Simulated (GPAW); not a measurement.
Records of electronic-structure calculations.

```cif
data_sb8n
_symmetry_space_group_name_H-M 'P 1'
_symmetry_Int_Tables_number 1
_cell_length_a 9.0000
_cell_length_b 9.0000
_cell_length_c 23.1418
_cell_angle_alpha 90.000
_cell_angle_beta 90.000
_cell_angle_gamma 90.000
_cell_volume 1874.49
loop_
_atom_site_label
_atom_site_type_symbol
_atom_site_fract_x
_atom_site_fract_y
_atom_site_fract_z
_atom_site_occupancy
Sb1 Sb 0.50000 0.50000 0.05942 1
Sb2 Sb 0.50000 0.50000 0.17825 1
Sb3 Sb 0.50000 0.50000 0.29708 1
Sb4 Sb 0.50000 0.50000 0.41591 1
N5 N 0.50000 0.50000 0.50000 1
Sb6 Sb 0.50000 0.50000 0.58409 1
Sb7 Sb 0.50000 0.50000 0.70292 1
Sb8 Sb 0.50000 0.50000 0.82175 1
Sb9 Sb 0.50000 0.50000 0.94058 1
_calc_subject 'Settings that the conductance of a Sb chain with one N atom in line needs'
_calc_method 'GPAW LCAO, PAW setups; Landauer transmission from Green's functions with principal layers (ASE), zero bias (and 1 further level or step)'
_calc_program 'GPAW 26.7.0'
_calc_settings_of_one_run 'DZP basis, PBE, grid spacing 0.18 Å, smearing width 0.1 eV, energies (-2, 2, 0.05) eV, broadening 0.0001 eV, 1×1×4 SCF mesh, 20 k-points along the leads, period 5.5 Å, temperature 300 K, bias (0.1, 0.2, 0.5, 1, 1.5, 2) V'
_calc_cost '15 runs, 7.7 min in all on 1 thread of Arm Neoverse V2, shared host (the runs of this entry)'
_calc_notes 'The geometry was built from estimated bond lengths and not relaxed, so the numbers describe this model structure. The run had no spin polarisation, so a magnetic state, which chains and small molecules with open shells often have, wasn’t tested. Spin-orbit coupling is left out, which matters for the heavy atoms here. The currents use the zero-bias T(E) throughout, which holds only while the bias is small against the distance to the nearest feature.'
_calc_conductance_at_the_base_settings '2.36 G₀'
_calc_range_over_the_periods_in_a_principal_layer_2_to_3 '2.36 to 2.37 G₀'
_calc_range_over_the_density_threshold_1p0e_6_to_0p1 '2.36 to 2.36 G₀'
_calc_range_over_the_broadening_1p0e_6_to_0p05_ev '1.57 to 2.37 G₀'
_calc_range_over_the_energy_step_0p0125_to_0p2_ev '2.36 to 2.36 G₀'
```

[Logs are printed without paths, hosts, clocks, repeated set-up lines and the standing remarks that a program may print on its own settings, such as how far it seeks lower states.]

[Hosts, paths, dates, database ids (printed as entryN), source tags and the programs' standing remarks are cut or masked in the printed files.]
